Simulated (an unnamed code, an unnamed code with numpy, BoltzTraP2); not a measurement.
# Band extrema and thermoelectric coefficients of LiAgH2 (invented, CuAu-ordered zincblende type), part 3 of 3

Aim: where do the bands of LiAgH2 (invented, CuAu-ordered zincblende type) have their extrema, how heavy are electrons and holes, and what Seebeck coefficient follows?

unnamed code; DFT LDA, scalar-relativistic, plane waves, PAW.

So far. Step 9 (Curvature at the band edges): The refined gap is 0.730 eV, 98 meV under the value on the ground-state mesh, which misses an extremum. Step 10 (Transport from the interpolated bands): The thermal density-of-states mass of electrons, 0.73 mₑ, agrees with 0.74 mₑ from the curvature and the valley count.

## (11) BoltzTraP2

BoltzTraP2 reads the same dense bands, as an independent check.

This step: DFT LDA, scalar-relativistic, plane waves, PAW; rigid bands, constant relaxation time (BoltzTraP2 26.3.1).

Started as:

```bash
btp2 -vv -n 2 interpolate -m 5 -e -0.1 -E 0.1 boltztrap.boltztrap
btp2 -vv -n 2 integrate interpolation.bt2 300:1000:300
```

The job ended after 4.3 s (2 threads of Arm Neoverse V2, shared host; peak memory 0.41 GiB).

Resolved: 1.6 or more steps of the interpolation mesh to the thermal or Fermi wavevector, and some 400 points in the thermal shell; interpolated between the rows of .condtens and .halltens to the stated doping; y agrees with x. Transport, by row:

```
T (K)  doping (cm^-3, + holes)  mu - E_VBM (eV)  S x (uV/K)  S z (uV/K)  sigma/tau x (1/(Ω m s))  sigma/tau z (1/(Ω m s))  kappa_e/tau x (W/(m K s))  kappa_e/tau z (W/(m K s))  R_H xyz, B along z (cm³/C)  resolved by the mesh
  300                 -1.00e21            1.212         4.4         -26                  8.47e19                  5.52e19                    6.61e14                    3.93e14                    -0.00296                    no
  300                 -3.00e20           0.9457       -13.8       -43.1                  3.07e19                  1.77e19                    2.03e14                    1.08e14                    -0.00777                    no
  300                 -1.00e20           0.8329      -135.5       -92.8                  1.00e19                  5.83e18                    6.27e13                    3.84e13                     -0.0233                    no
  300                 -3.00e19           0.7633      -152.5        -167                  2.95e18                  1.80e18                    2.44e13                    1.03e13                     -0.0805                    no
  300                 -1.00e19           0.7252      -221.4      -258.1                  1.19e18                  6.20e17                    7.77e12                    3.09e12                       -0.18                    no
  300                 -1.00e18           0.6615      -410.5      -455.7                  1.34e17                  6.27e16                    7.56e11                    2.96e11                       -1.51                    no
  300                  1.00e18           0.1092       600.3       599.4                  4.79e16                  2.15e16                    2.89e11                    1.24e11                         5.6                    no
  300                  1.00e19           0.0486       403.1       401.9                  4.80e17                  2.16e17                    2.91e12                    1.25e12                        0.56                    no
  300                  3.00e19           0.0179       310.9         309                  1.44e18                  6.49e17                    8.80e12                    3.80e12                       0.186                    no
  300                  1.00e20          -0.0209       214.9       210.9                  4.84e18                  2.18e18                    2.99e13                    1.32e13                      0.0553                    no
  300                  3.00e20          -0.0696       134.1       132.9                  1.49e19                  6.54e18                    9.85e13                    4.35e13                      0.0181                    no
  300                  1.00e21          -0.1596        81.1          82                  5.30e19                  2.20e19                    3.47e14                    1.66e14                     0.00513                    no
  600                 -1.00e21             1.21       -26.5       -44.7                  8.75e19                  5.47e19                    1.34e15                    7.57e14                    -0.00291                    no
  600                 -3.00e20           0.9393       -79.9         -91                  2.96e19                  1.69e19                    4.17e14                    2.19e14                     -0.0081                    no
  600                 -1.00e20           0.8114      -163.4      -160.6                  1.06e19                  5.74e18                    1.11e14                    6.93e13                     -0.0216                    no
  600                 -3.00e19           0.7218      -255.1      -251.9                  3.13e18                  1.75e18                    3.58e13                    2.00e13                     -0.0737                    no
  600                 -1.00e19           0.6572      -341.9        -343                  1.06e18                  5.87e17                    1.24e13                    6.55e12                      -0.215                    no
  600                 -1.00e18           0.5351      -530.1      -534.9                  1.09e17                  5.96e16                    1.86e12                    9.14e11                       -2.06                    no
  600                  1.00e18           0.2792       679.2       673.2                  5.07e16                  2.26e16                    1.93e12                    1.00e12                        5.17                   yes
  600                  1.00e19           0.1599       507.7       507.7                  4.96e17                  2.20e17                    6.54e12                    3.04e12                       0.544                   yes
  600                  3.00e19           0.1017       414.2       414.2                  1.49e18                  6.60e17                    1.93e13                    8.95e12                       0.181                   yes
  600                  1.00e20           0.0345       313.4       313.8                  4.98e18                  2.20e18                    6.49e13                    3.01e13                      0.0542                   yes
  600                  3.00e20          -0.0356       226.8       228.2                  1.50e19                  6.63e18                    1.99e14                    9.26e13                       0.018                   yes
  600                  1.00e21          -0.1379       146.1       151.4                  5.09e19                  2.25e19                    6.76e14                    3.15e14                     0.00532                    no
  900                 -1.00e21            1.204       -56.3       -65.4                  8.85e19                  5.42e19                    1.88e15                    1.10e15                    -0.00285                    no
  900                 -3.00e20           0.9237      -121.9      -127.6                  2.95e19                  1.68e19                    5.50e14                    3.13e14                    -0.00812                    no
  900                 -1.00e20           0.7775      -202.1      -206.1                  1.03e19                  5.69e18                    1.69e14                    9.97e13                     -0.0227                   yes
  900                 -3.00e19            0.662      -298.8      -301.4                  3.12e18                  1.73e18                    5.63e13                    3.21e13                     -0.0744                   yes
  900                 -1.00e19           0.5723      -373.9      -379.5                  1.08e18                  5.98e17                    3.78e13                    1.93e13                      -0.208                   yes
  900                 -1.00e18           0.4548      -249.3      -292.2                  3.09e17                  1.64e17                    7.88e13                    3.77e13                      -0.407                    no
  900                  1.00e18           0.4098        13.6       -50.7                  2.54e17                  1.28e17                    9.45e13                    4.71e13                     -0.0151                    no
  900                  1.00e19           0.2942       496.7       485.5                  5.45e17                  2.48e17                    5.19e13                    2.80e13                       0.433                   yes
  900                  3.00e19             0.21         468         471                  1.51e18                  6.79e17                    4.26e13                    2.17e13                       0.172                   yes
  900                  1.00e20           0.1135       374.2       379.3                  5.00e18                  2.24e18                    9.53e13                    4.62e13                      0.0527                   yes
  900                  3.00e20           0.0188       284.3       290.2                  1.50e19                  6.74e18                    2.74e14                    1.32e14                      0.0175                   yes
  900                  1.00e21          -0.1043       192.5       199.9                  5.00e19                  2.27e19                    8.99e14                    4.31e14                     0.00518                   yes
```

Where its mesh resolves the carriers it lies within 1 µV/K of the own sums, in the mean over directions.

## (12) Summary of results

```
gap                                                      : 0.730 eV, indirect
valence-band maximum                                     : Γ–M at 0.52
conduction-band minimum                                  : R
electron masses (mₑ)                                     : 0.135, 0.487, 1.53
electron valleys                                         : 2
hole masses (mₑ)                                         : 0.452, 0.744, 1.39
hole valleys                                             : 4
Seebeck coefficient at 300 K, n-type 1e19 cm⁻³ (x, y, z) : -257, -257, -259 µV/K
Seebeck coefficient at 300 K, p-type 1e19 cm⁻³ (x, y, z) : 401, 401, 402 µV/K
```

In words: LiAgH2 (invented, CuAu-ordered zincblende type) has an indirect gap of 0.73 eV at this level, from Γ–M at 0.52 to R, with conductivity masses of 0.30 mₑ (from the curvature) for electrons and 0.70 mₑ for holes. The conduction valley is strongly anisotropic: its heaviest mass is 11 times its lightest. At 1e20 cm⁻³ and 300 K the power factor over τ is larger for holes, by a factor of 2.2; equal relaxation times are assumed, which favours heavy bands. At low doping and high temperature, carriers excited across this gap cut the Seebeck coefficient and raise the Lorenz number. BoltzTraP2 and the finer own interpolation differ by 0 µV/K in the median over 13 shared points, 0 at most. Between 1e17 and 1e18 cm⁻³ the Seebeck coefficient of holes falls by 198 µV/K, the (k/e) ln 10 = 198 µV/K a decade of a non-degenerate gas. Semilocal functionals usually give gaps that are too small, and light masses that are too light along with them. Spin–orbit coupling is left out, which can shift and split bands of the heavier elements. The structure was built on a prototype and is not known to exist; its stability against other structures was not tested.

[Launcher and loader lines and one remark on files are left out of these logs.]

[Logs are printed without paths, hosts, clocks, repeated set-up lines and the standing remarks that a program may print on its own settings, such as how far it seeks lower states.]

[Hosts, paths, dates, database ids (printed as entryN), source tags and the programs' standing remarks are cut or masked in the printed files.]
